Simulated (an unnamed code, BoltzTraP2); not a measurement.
# Carriers in CePbS3 (invented, started as perovskite)

Aim: where do the bands of CePbS3 (invented, started as perovskite) have their extrema, how heavy are electrons and holes, and what Seebeck coefficient follows?

Calculated with the unnamed code; DFT LDA, scalar-relativistic, plane waves, PAW.

### Step 1. The structure

Symmetry: Pm-3m, No. 221, cubic system. Conventional cell: a = 5.420 Å, b = 5.420 Å, c = 5.420 Å, α = 90.00°, β = 90.00°, γ = 90.00°. Pb has 12 S at 3.83 Å nearest. Nearest to Ce lie 6 S at 2.71 Å. Nearest to S lie 2 Ce at 2.71 Å. Farther neighbours and most contacts between anions are not listed.

Structure file:

```cif
data_structure
_symmetry_space_group_name_H-M 'P 1'
_symmetry_Int_Tables_number 1
_cell_length_a 5.4200
_cell_length_b 5.4200
_cell_length_c 5.4200
_cell_angle_alpha 90.000
_cell_angle_beta 90.000
_cell_angle_gamma 90.000
_cell_volume 159.22
loop_
_atom_site_label
_atom_site_type_symbol
_atom_site_fract_x
_atom_site_fract_y
_atom_site_fract_z
_atom_site_occupancy
Pb1 Pb 0.00000 0.00000 0.00000 1
Ce2 Ce 0.50000 0.50000 0.50000 1
S3 S 0.50000 0.50000 0.00000 1
S4 S 0.50000 0.00000 0.50000 1
S5 S 0.00000 0.50000 0.50000 1
```

### Step 2. A first look on a coarse mesh

A coarse mesh with broad smearing shows cheaply whether there is a gap and how far the cell is from rest. The later settings follow from it.

input.yaml reads:

```yaml
crystal:
  lattice:
    - [5.42, 0.0, 0.0]
    - [0.0, 5.42, 0.0]
    - [0.0, 0.0, 5.42]
  atoms:
    - { symbol: Pb, position: [0.0, 0.0, 0.0] }
    - { symbol: Ce, position: [0.5, 0.5, 0.5] }
    - { symbol: S, position: [0.5, 0.5, 0.0] }
    - { symbol: S, position: [0.5, 0.0, 0.5] }
    - { symbol: S, position: [0.0, 0.5, 0.5] }
kpoints:
  mp_grid: { grid: [4, 4, 4] }
hamiltonian:
  xc: lda
scf:
  occupations: { method: gaussian, width: 0.1 }
output:
  forces: true
  stress: true
  eigenvalues: true
```

Started as:

```bash
dft run input.yaml --threads 4 --pin off --max-ram 9216MiB --backend cpu --events-out ev --progress --plain --runs-dir out
```

Numbers of over 12 decimals in the logs are rounded to 6 here.

The program printed:

```text
band count auto-derived: 32 (N_el = 44.0; filled up to band 22; 27 by the electrons, moments and atoms)
Engine: dft, x86_64-unknown-linux-gnu
Pseudopotentials: kind: paw
Pseudopotential: Pb, paw, valence charge 14, recommended cutoff 420 eV (normal), Pb.paw
Pseudopotential: Ce, paw, valence charge 12, recommended cutoff 420 eV (normal), Ce.paw
Pseudopotential: S, paw, valence charge 6, recommended cutoff 420 eV (normal), S.paw
Functional definition: SPW92
  exchange = slater_x
  correlation = pw_c
Crystal: 5 atoms, lattice volume = 159.220 Å³
Basis set: ecut = 420 eV, 3119 PW (Γ)
Bands: 32, of which v1, the nominal top of the filled ones, is band 22 counted from 1 (21 counted from 0)
Symmetry: 48 space group operations
Space group: Pm-3m (ITA 221), of the structure as read, at distance tolerance 5.4e-5 Å
k-points: 10 of 64
Non-local potential: Pb, projectors of the file, l = 0: 2, l = 1: 2, l = 2: 2, l = 3: 2
Non-local potential: Ce, projectors of the file, l = 0: 3, l = 1: 2, l = 2: 2, l = 3: 3
Non-local potential: S, projectors of the file, l = 0: 2, l = 1: 2, l = 2: 2
PAW form: soft (Blöchl's): semilocal exchange-correlation on the pseudo side does not see the compensation charge
PAW frozen core: Pb, regenerated for the run's functional, and the local potential with it (the file was generated under x = pbe(κ = 0.804, μ = 0.219515), c = pbe(β = 0.066725))
PAW frozen core: Ce, regenerated for the run's functional, and the local potential with it (the file was generated under x = pbe(κ = 0.804, μ = 0.219515), c = pbe(β = 0.066725))
PAW frozen core: S, regenerated for the run's functional, and the local potential with it (the file was generated under x = pbe(κ = 0.804, μ = 0.219515), c = pbe(β = 0.066725))
PAW one-centre angular grid: Pb, 590 points (default); XC on 64 Gauss nodes
PAW one-centre angular grid: Ce, 590 points (default); XC on 64 Gauss nodes
PAW one-centre angular grid: S, 110 points (default); XC on 64 Gauss nodes
Initial density: superposition of atomic densities (neutral atoms: chi_scale 0, normalization atom), corrected by the library's trained network
Initial wavefunctions: pseudopotential atomic-orbital guess
Functional: x = slater, c = lda
SCF iter   1: F=—  HF=-20612.293360 eV  |F-HF|=—  |Δ(HF+E_count)|=         —  Δρ=2.95e-2  dr2=2.05e0  ethr=1.77e-3  ⟨swp⟩=6.1  Hψ=1354  notcnv=0
preconditioner: auto → Resta (q_TF=auto, 2.202 Å⁻¹)  ε∞=4.5  [insulator: Δε(μ)=0.191 eV  Ē_g=10.231 eV  σ=0.100 eV  W_gap=0.82  n_scr=26 (ndim 8)  ℏωp=19.1 eV  f_vac=0.007  D(μ)=1.77/eV (n_scr^D=6)  ε∞_Penn≈4.5]
SCF iter   2: F=—  HF=-20612.234598 eV  |F-HF|=—  |Δ(HF+E_count)|=   5.88e-2  Δρ=1.83e-2  dr2=7.67e-1  ethr=1.77e-3  ⟨swp⟩=1.0  Hψ=400  notcnv=0
SCF iter   3: F=—  HF=-20612.192568 eV  |F-HF|=—  |Δ(HF+E_count)|=   4.20e-2  Δρ=5.20e-3  dr2=5.82e-2  ethr=1.74e-3  ⟨swp⟩=2.0  Hψ=374  notcnv=0
SCF iter   4: F=—  HF=-20612.187785 eV  |F-HF|=—  |Δ(HF+E_count)|=   4.78e-3  Δρ=2.89e-4  dr2=1.39e-4  ethr=1.32e-4  ⟨swp⟩=2.1  Hψ=481  notcnv=0
SCF iter   5: F=—  HF=-20612.187611 eV  |F-HF|=—  |Δ(HF+E_count)|=   1.73e-4  Δρ=1.40e-4  dr2=4.11e-5  ethr=3.15e-7  ⟨swp⟩=2.0  Hψ=506  notcnv=0
SCF iter   6: F=—  HF=-20612.187609 eV  |F-HF|=—  |Δ(HF+E_count)|=   1.99e-6  Δρ=3.04e-5  dr2=2.20e-6  ethr=9.34e-8  ⟨swp⟩=1.0  Hψ=317  notcnv=0  defer=8
SCF iter   7: F=-20612.187609 eV  HF=-20612.187609 eV  |F-HF|=3.18e-9  |Δ(HF+E_count)|=   8.39e-8  Δρ=2.90e-6  dr2=1.28e-8  ethr=2.27e-10  ⟨swp⟩=7.1  Hψ=1364  notcnv=0
SCF 1 converged in 7 iterations: F = -20612.187609 eV  dr2 = 1.28e-8
  greatest PAW one-centre occupation: 0.985 electrons in one spin orbital (limit 2), on the Ce atom at site 1 (counted from 0), in its partial waves of l = 0
SCF converged after 7 iterations
Free energy (F): -20612.187609 eV
Harris-Foulkes:  -20612.187609 eV  (|F-HF|=3.18e-9)
Internal energy: -20612.187562 eV  (E = F + TS)
E sigma→0 (E₀):  -20612.187586 eV
Entropy (-TS):   -0.000047 eV (-0.009 meV/atom)
Fermi energy:    5.346407 eV
--- Per-component energies (eV) ---
  E_band       = -235.554711
  E_kinetic    = 975.269977
  E_local      = -2334.055766  (includes V_loc(G=0)·N_el)
  E_nonlocal   = 395.228410
  E_hartree    = 840.901318
  E_xc         = -726.928731
  E_vxc        = -640.363094  (∫ρ·V_xc dr)
  E_paw        = -17104.775229  (= ΣΔE_a)
  E_vpaw       = -313.439501  (= ΣTr[D̂ρ^β])
  E_aug_tail   = 0.000050  (compensation charges beyond the density's cutoff)
  E_ewald      = -2658.644822
  E_core_change = 0.817229  (= ΣΔE_core)
  E_smearing   = -0.000047  (= −TS)
  E_closure    = 0.000000  (closes the sum)
  Σ components = -20612.187609   (vs F -20612.187609, Δ=0.00e0)
--- Forces (eV/Å), atoms counted from 1 ---
  atom   1  Pb    -0.00000000     0.00000000     0.00000000
  atom   2  Ce     0.00000000     0.00000000    -0.00000000
  atom   3  S      0.00000000    -0.00000000    -0.00000000
  atom   4  S      0.00000000     0.00000000     0.00000000
  atom   5  S      0.00000000     0.00000000    -0.00000000
  max |Σ_I F_I| component: 3.57e-29 eV/Å
--- Stress (GPa, compression-positive) ---
       -7.009497       0.000000       0.000000
        0.000000      -7.009497       0.000000
        0.000000       0.000000      -7.009497
  P = ⅓ Tr σ = -7.0095 GPa (-70.095 kbar)
--- Band table (eV; the first three rows and the last of 10) ---
  k-point 0: bands = [... 18 lower, 4.0752, 4.3081, 4.3081, 4.3081, 5.8860, 6.2138, 6.2138, 6.2138, ... 6 higher]
  k-point 1: bands = [... 18 lower, 3.8789, 3.9522, 4.2995, 4.2995, 5.8817, 6.0427, 6.0427, 6.1974, ... 6 higher]
  k-point 2: bands = [... 18 lower, 3.8379, 3.8544, 4.3088, 4.3088, 5.5722, 5.8775, 5.9648, 5.9648, ... 6 higher]
  k-point 9: bands = [... 18 lower, 2.3230, 5.1036, 5.1036, 5.1036, 5.8722, 5.8750, 5.8750, 5.8750, ... 6 higher]
```

Elapsed: 2.1 s, on 4 threads of Intel Xeon Platinum 8488C (Sapphire Rapids), shared host; peak memory 0.53 GiB.

A gap read on the k-mesh alone can miss the band edges.

Numbers from this step:

```yaml
free_energy: -20612.1876 eV
pressure: -7.009 GPa
energy_per_atom: -4122.4375 eV
volume_per_atom: 31.84 Å³
vbm_k: -0.5, -0.5, -0.5
cbm_k: 0, 0, -0.5
gap_on_the_ground_state_mesh: 0.4686 eV
direct_gap_on_the_ground_state_mesh: 0.5304 eV
```

The cell starts stretched (-7.0 GPa), and the mesh shows a gap of 0.47 eV.

### Step 3. Relaxation

Gaps and masses hang on the geometry, which is therefore relaxed at this level first.

input.yaml, the sections that differ from step 2:

```yaml
kpoints:
  mp_grid: { grid: [8, 8, 8] }
scf:
  occupations: { method: gaussian, width: 0.02 }
output:
  forces: true
  stress: true
  eigenvalues: true
  write_density: true
  write_potential: true
  elf: true
  volumetric_format: npy
relax:
  adjacent_minimum: "off"
  f_tol: 0.005
  max_steps: 80
  cell: { stress_tol: 0.05 }
# crystal, hamiltonian: as in step 2
```

The program printed:

```text
[...]
Crystal: 5 atoms, lattice volume = 159.220 Å³
Basis set: ecut = 420 eV, 3119 PW (Γ)
Bands: 32, of which v1, the nominal top of the filled ones, is band 22 counted from 1 (21 counted from 0)
Symmetry: 48 space group operations
[...]
k-points: 35 of 512
[...]
SCF iter   1: F=—  HF=-20612.296716 eV  |F-HF|=—  |Δ(HF+E_count)|=         —  Δρ=2.97e-2  dr2=2.09e0  ethr=1.77e-3  ⟨swp⟩=6.5  Hψ=4688  notcnv=0
[...]
SCF iter   7: F=-20612.188248 eV  HF=-20612.188248 eV  |F-HF|=6.99e-9  |Δ(HF+E_count)|=   1.57e-8  Δρ=2.41e-6  dr2=1.08e-8  ethr=2.27e-10  ⟨swp⟩=12.1  Hψ=7856  notcnv=0
SCF 1 converged in 7 iterations: F = -20612.188248 eV  dr2 = 1.08e-8
[...]
relax step   1: F+E_penalty+E_count = -20612.18824843 eV  Δ(F+E_penalty+E_count) = +0.000e0 eV  max|allowed force component| = 1.158e-29 eV/Å  Δτ_max = 0.0000 Å  P = -7.000 GPa  Ω = 159.220 Å³  (7 SCF iters, dr2 threshold 1.00e-7 eV, accepted)
Crystal: 5 atoms, lattice volume = 137.093 Å³
Basis set: ecut = 420 eV, 2721 PW (Γ)
[...]
iter 1 solved again at ethr=2.54e-3 eV; its pass at ethr=3.10e-3 eV (dr2=1.12e0 eV) is discarded
[...]
SCF iter   7: F=-20612.741087 eV  HF=-20612.741087 eV  |F-HF|=4.73e-11  |Δ(HF+E_count)|=   1.21e-7  Δρ=4.10e-6  dr2=2.59e-8  ethr=1.14e-9  ⟨swp⟩=14.6  Hψ=8633  notcnv=0
SCF 2 converged in 7 iterations: F = -20612.741087 eV  dr2 = 2.59e-8
[...]
relax step   2: F+E_penalty+E_count = -20612.74108706 eV  Δ(F+E_penalty+E_count) = -5.528e-1 eV  max|allowed force component| = 1.362e-29 eV/Å  Δτ_max = 0.0000 Å  P = +0.026 GPa  Ω = 137.093 Å³  energy of the carried Pulay correction = +1.961e-3 eV  (7 SCF iters, dr2 threshold 5.00e-7 eV, accepted)
[...]
SCF iter   6: F=-20612.739166 eV  HF=-20612.739166 eV  |F-HF|=3.64e-12  |Δ(HF+E_count)|=  1.09e-11  Δρ=3.18e-8  dr2=1.86e-12  ethr=1.00e-12  ⟨swp⟩=4.3  Hψ=4718  notcnv=0
SCF 3 converged in 6 iterations: F = -20612.739166 eV  dr2 = 1.86e-12
relax step   3: F+E_penalty+E_count = -20612.73916624 eV  Δ(F+E_penalty+E_count) = +1.921e-3 eV  max|allowed force component| = 1.263e-29 eV/Å  Δτ_max = 0.0000 Å  P = +0.025 GPa  Ω = 137.093 Å³  stress off target by 2.50e-2 GPa  SCF on the basis re-selected at this cell (its energy is not comparable with the rows above)  (6 SCF iters)
basis re-selected at this cell: Δ(F+E_penalty+E_count) = +1.921e-3 eV, ΔP = -0.001 GPa vs the last step (what re-selecting the basis moved, of the pressure what is left beyond the Pulay correction that the steps carried, after the strain that the cell walked since its last selection, with what the two solves' SCF thresholds leave and, on support functions, any second-order correction that the steps lacked; it is no measure of the basis error at this ecutwfc). The dense FFT grid was sized anew with the basis: this SCF ran on 36×36×36 points, the steps before it on 40×40×40, so part of this shift can come from that change (see relax.cell in the input reference). [rest of the remark cut]
SCF converged after 6 iterations
Free energy (F): -20612.739166 eV
[...]
Internal energy: -20612.739166 eV  (E = F + TS)
E sigma→0 (E₀):  -20612.739166 eV
Fermi energy:    7.038348 eV
[...]
--- Stress (GPa, compression-positive) ---
        0.024999      -0.000000      -0.000000
       -0.000000       0.024999      -0.000000
       -0.000000      -0.000000       0.024999
  P = ⅓ Tr σ = 0.0250 GPa (0.250 kbar)
--- Band table (eV; the first three rows and the last of 35) ---
  k-point 0: bands = [... 18 lower, 5.4722, 6.1510, 6.1510, 6.1510, 7.9880, 8.3818, 8.3818, 8.3818, ... 6 higher]
  k-point 1: bands = [... 18 lower, 5.4213, 5.8100, 6.1474, 6.1474, 7.9853, 8.2372, 8.2372, 8.3745, ... 6 higher]
  k-point 2: bands = [... 18 lower, 5.2581, 5.3043, 6.1431, 6.1431, 7.9791, 8.1168, 8.1168, 8.2285, ... 6 higher]
  k-point 34: bands = [... 18 lower, 3.5961, 6.7555, 6.7555, 6.7555, 7.9304, 7.9304, 7.9304, 7.9403, ... 6 higher]
--- Relaxed structure (2 steps of the walk, 2 accepted, 1 SCFs on fresh bases) ---
  F+E_penalty+E_count = -20612.73916624 eV   max|allowed force component| = 1.263e-29 eV/Å   (the final SCF, on the basis selected at the relaxed cell)
  cell:  # Å, volume = 137.0927 Å³
    - [5.156299, 0, 0]
    - [0, 5.156299, 0]
    - [0, 0, 5.156299]
  atoms:
    - { symbol: Pb, position: [0, 0, 0] }
    - { symbol: Ce, position: [0.500000, 0.5, 0.5] }
    - { symbol: S, position: [0.500000, 0.5, 0] }
    - { symbol: S, position: [0.500000, 0, 0.5] }
    - { symbol: S, position: [0, 0.5, 0.5] }
```

It took 6.9 s on 4 threads; peak memory 0.63 GiB; 26 s of CPU time.

The steps of the relaxation:

| step | energy less that of the first step (eV) | largest force component (eV/Å) | pressure (GPa) | volume (Å³) |
| --- | --- | --- | --- | --- |
| 1 | 0.0000 | 0.0000 | -7.00 | 159.22 |
| 2 | -0.5528 | 0.0000 | 0.03 | 137.09 |
| 3* | -0.5509 | 0.0000 | 0.02 | 137.09 |

Relaxation steps marked * repeat the geometry before them on a plane-wave basis chosen anew for their cell, so energy and pressure can jump there.

Forces are held to the 48 operations that the run works with; a distortion that breaks them can't arise in this run.

| conventional cell, symmetrised | before | after | change |
| --- | --- | --- | --- |
| a (Å) | 5.420 | 5.156 | -4.9 % |
| b (Å) | 5.420 | 5.156 | -4.9 % |
| c (Å) | 5.420 | 5.156 | -4.9 % |
| volume (Å³/atom) | 31.84 | 27.42 | -13.9 % |

Numbers from this step:

| Property | Result |
| --- | --- |
| free energy | -20612.7392 eV |
| pressure | 0.02500 GPa |
| energy per atom | -4122.5478 eV |
| volume per atom | 27.42 Å³ |
| CBM k | 0.25, 0.25, 0.25 |
| gap on the ground-state mesh | 0.5662 eV |
| direct gap on the ground-state mesh | 0.6163 eV |

ELF in the ac plane at fractional y = 0.500, with atoms of Ce and S within 0.2 Å of it. It is the smooth field of the valence electrons, not physical close to the nuclei.

Ten even steps from '_' (0.01) to '@' (0.86), each cell a mean:
```
____..**@@@@++--##@@%%--____
..____--##@@@@@@@@@@**..____
++--....::++******==....::==
@@%%++..__::++++==..__--##%%
@@@@%%----%%@@@@@@++::**@@@@
::%%@@++**@@**==@@%%==##@@++
__**@@++**@@==__##%%==##@@--
##@@@@====@@@@%%@@##--**@@%%
@@@@##::..++%%%%##--..==%%@@
##**--....::====--..__..++##
::..__::++%%@@@@%%##--....::
____..++%%@@%%##@@@@##::____
____::**@@@@::__**@@%%==____
```
Columns run along a (5.2 Å), rows up along c (5.2 Å). Atoms in or near the plane, at fractional coordinates: Ce at (0.50, 0.50), S at (0.50, 0.00), S at (0.00, 0.50).

Valence density in the ac plane at fractional y = 0.500, with atoms of Ce and S within 0.2 Å of it. It is the smooth field of the valence electrons, not physical close to the nuclei.

Ten even steps from '_' (-2.8 e/Å³) to '@' (2.2 e/Å³), each cell a mean:
```
++++++++**########****++++++
++++++++****######**++++++++
++++++++++********++++++++++
****++++++********++++++++**
####******##@@@@%%********##
**####**##@@%%++@@%%****####
**####**##@@++__%%%%****####
####******%%@@@@@@##****####
******++++**##%%##**++++****
++++++++++********++++++++++
++++++++++****##****++++++++
++++++++**########**++++++++
++++++++**##****####**++++++
```
Columns run along a (5.2 Å), rows up along c (5.2 Å). Atoms in or near the plane, at fractional coordinates: Ce at (0.50, 0.50), S at (0.50, 0.00), S at (0.00, 0.50).

Electrostatic potential energy in the ac plane at fractional y = 0.500, with atoms of Ce and S within 0.2 Å of it. With pseudopotentials it is smooth inside the atoms' cores, unlike the true potential.

Ten even steps from '_' (-51 eV) to '@' (12 eV), each cell a mean:
```
@@@@@@@@%%++------##@@@@@@@@
@@@@@@@@@@%%++++**%%@@@@@@@@
@@@@@@@@@@@@%%%%%%@@@@@@@@@@
@@@@@@@@@@%%##**##%%@@@@@@@@
++**%%@@%%++--::==**%%@@%%++
----##%%**::____..==##%%++--
==--**%%**::______==##%%==--
--==##%%##==..__::++%%%%**--
##%%@@@@%%##++==**##@@@@@@%%
@@@@@@@@@@%%%%%%%%@@@@@@@@@@
@@@@@@@@@@%%####%%@@@@@@@@@@
@@@@@@@@@@**----==%%@@@@@@@@
@@@@@@@@%%==--==--**@@@@@@@@
```
Columns run along a (5.2 Å; values clipped at the 3rd and 97th percentile), rows up along c (5.2 Å). Atoms in or near the plane, at fractional coordinates: Ce at (0.50, 0.50), S at (0.50, 0.00), S at (0.00, 0.50).

### Step 4. Relaxing the structure

This relaxation starts from the cell in which the run before ended, with a plane-wave basis chosen for that cell.

input.yaml, the sections that differ from step 3:

```yaml
crystal:
  lattice:
    - [5.1562991294, 0.0, 0.0]
    - [0.0, 5.1562991294, 0.0]
    - [0.0, 0.0, 5.1562991294]
  atoms:
    - { symbol: Pb, position: [0.0, 0.0, 0.0] }
    - { symbol: Ce, position: [0.5, 0.5, 0.5] }
    - { symbol: S, position: [0.5, 0.5, 0.0] }
    - { symbol: S, position: [0.5, 0.0, 0.5] }
    - { symbol: S, position: [0.0, 0.5, 0.5] }
output:
  forces: true
  stress: true
  eigenvalues: true
# kpoints, hamiltonian, scf, relax: as in step 3
```

The program printed:

```text
[...]
Crystal: 5 atoms, lattice volume = 137.093 Å³
Basis set: ecut = 420 eV, 2721 PW (Γ)
Bands: 32, of which v1, the nominal top of the filled ones, is band 22 counted from 1 (21 counted from 0)
Symmetry: 48 space group operations
[...]
k-points: 35 of 512
[...]
cell:  # Å, volume = 137.0927 Å³
    - [5.1562991294, 0.0, 0.0]
    - [0.0, 5.1562991294, 0.0]
    - [0.0, 0.0, 5.1562991294]
  atoms:
    - { symbol: Pb, position: [0.0, 0.0, 0.0] }
    - { symbol: Ce, position: [0.500000, 0.500000, 0.500000] }
    - { symbol: S, position: [0.500000, 0.500000, 0.0] }
    - { symbol: S, position: [0.500000, 0.0, 0.500000] }
    - { symbol: S, position: [0.0, 0.500000, 0.500000] }
[key lines of the parts left out:]
SCF converged after 8 iterations
Free energy (F): -20612.739166 eV
Fermi energy:    7.038348 eV
P = ⅓ Tr σ = 0.0250 GPa (0.250 kbar)
```

Elapsed: 6 s, on 4 threads; peak memory 0.6 GiB.

Little changed from the start: no atom moved by 0.005 Å and no cell edge by 0.1 %.

### Step 5. Tight relaxation

The runs that follow take small differences, which need a base closer to rest than an ordinary relaxation gives.

input.yaml: that of step 4 with these lines changed.

```diff
@@ -16,3 +16,3 @@
 scf:
-  occupations: { method: gaussian, width: 0.02 }
+  occupations: { method: fixed }
 output:
@@ -23,4 +23,4 @@
   adjacent_minimum: "off"
-  f_tol: 0.005
-  max_steps: 80
-  cell: { stress_tol: 0.05 }
+  f_tol: 0.001
+  max_steps: 60
+  cell: { stress_tol: 0.01 }
```

The program printed:

```text
[...]
Crystal: 5 atoms, lattice volume = 137.093 Å³
Basis set: ecut = 420 eV, 2721 PW (Γ)
Bands: 27, of which v1, the nominal top of the filled ones, is band 22 counted from 1 (21 counted from 0)
Symmetry: 48 space group operations
[...]
k-points: 35 of 512
[...]
--- Relaxed structure (3 steps of the walk, 3 accepted, 1 SCFs on fresh bases) ---
[...]
cell:  # Å, volume = 137.1457 Å³
    - [5.156963, 0, 0.0]
    - [0, 5.156963, 0]
    - [0.0, 0, 5.156963]
  atoms:
    - { symbol: Pb, position: [0, 0, 0] }
    - { symbol: Ce, position: [0.500000, 0.500000, 0.500000] }
    - { symbol: S, position: [0.500000, 0.500000, 0] }
    - { symbol: S, position: [0.500000, 0, 0.500000] }
    - { symbol: S, position: [0, 0.500000, 0.500000] }
[key lines of the parts left out:]
SCF converged after 5 iterations
Free energy (F): -20612.739167 eV
Fermi energy:    6.750875 eV
P = ⅓ Tr σ = 0.0000 GPa (0.000 kbar)
```

Elapsed: 8.2 s, on 4 threads; peak memory 0.59 GiB; 31 s of CPU time.

Little changed from the start: no atom moved by 0.005 Å and no cell edge by 0.1 %.

This step gave:

| Property | Result |
| --- | --- |
| pressure | 3.38e-6 GPa |
| volume per atom | 27.43 Å³ |
| direct gap on the ground-state mesh | 0.6162 eV |

(Continued in part 2 of 3.)

[Launcher and loader lines and one remark on files are left out of these logs.]

[Logs are printed without paths, hosts, clocks, repeated set-up lines and the standing remarks that a program may print on its own settings, such as how far it seeks lower states.]

[Hosts, paths, dates, database ids (printed as entryN), source tags and the programs' standing remarks are cut or masked in the printed files.]
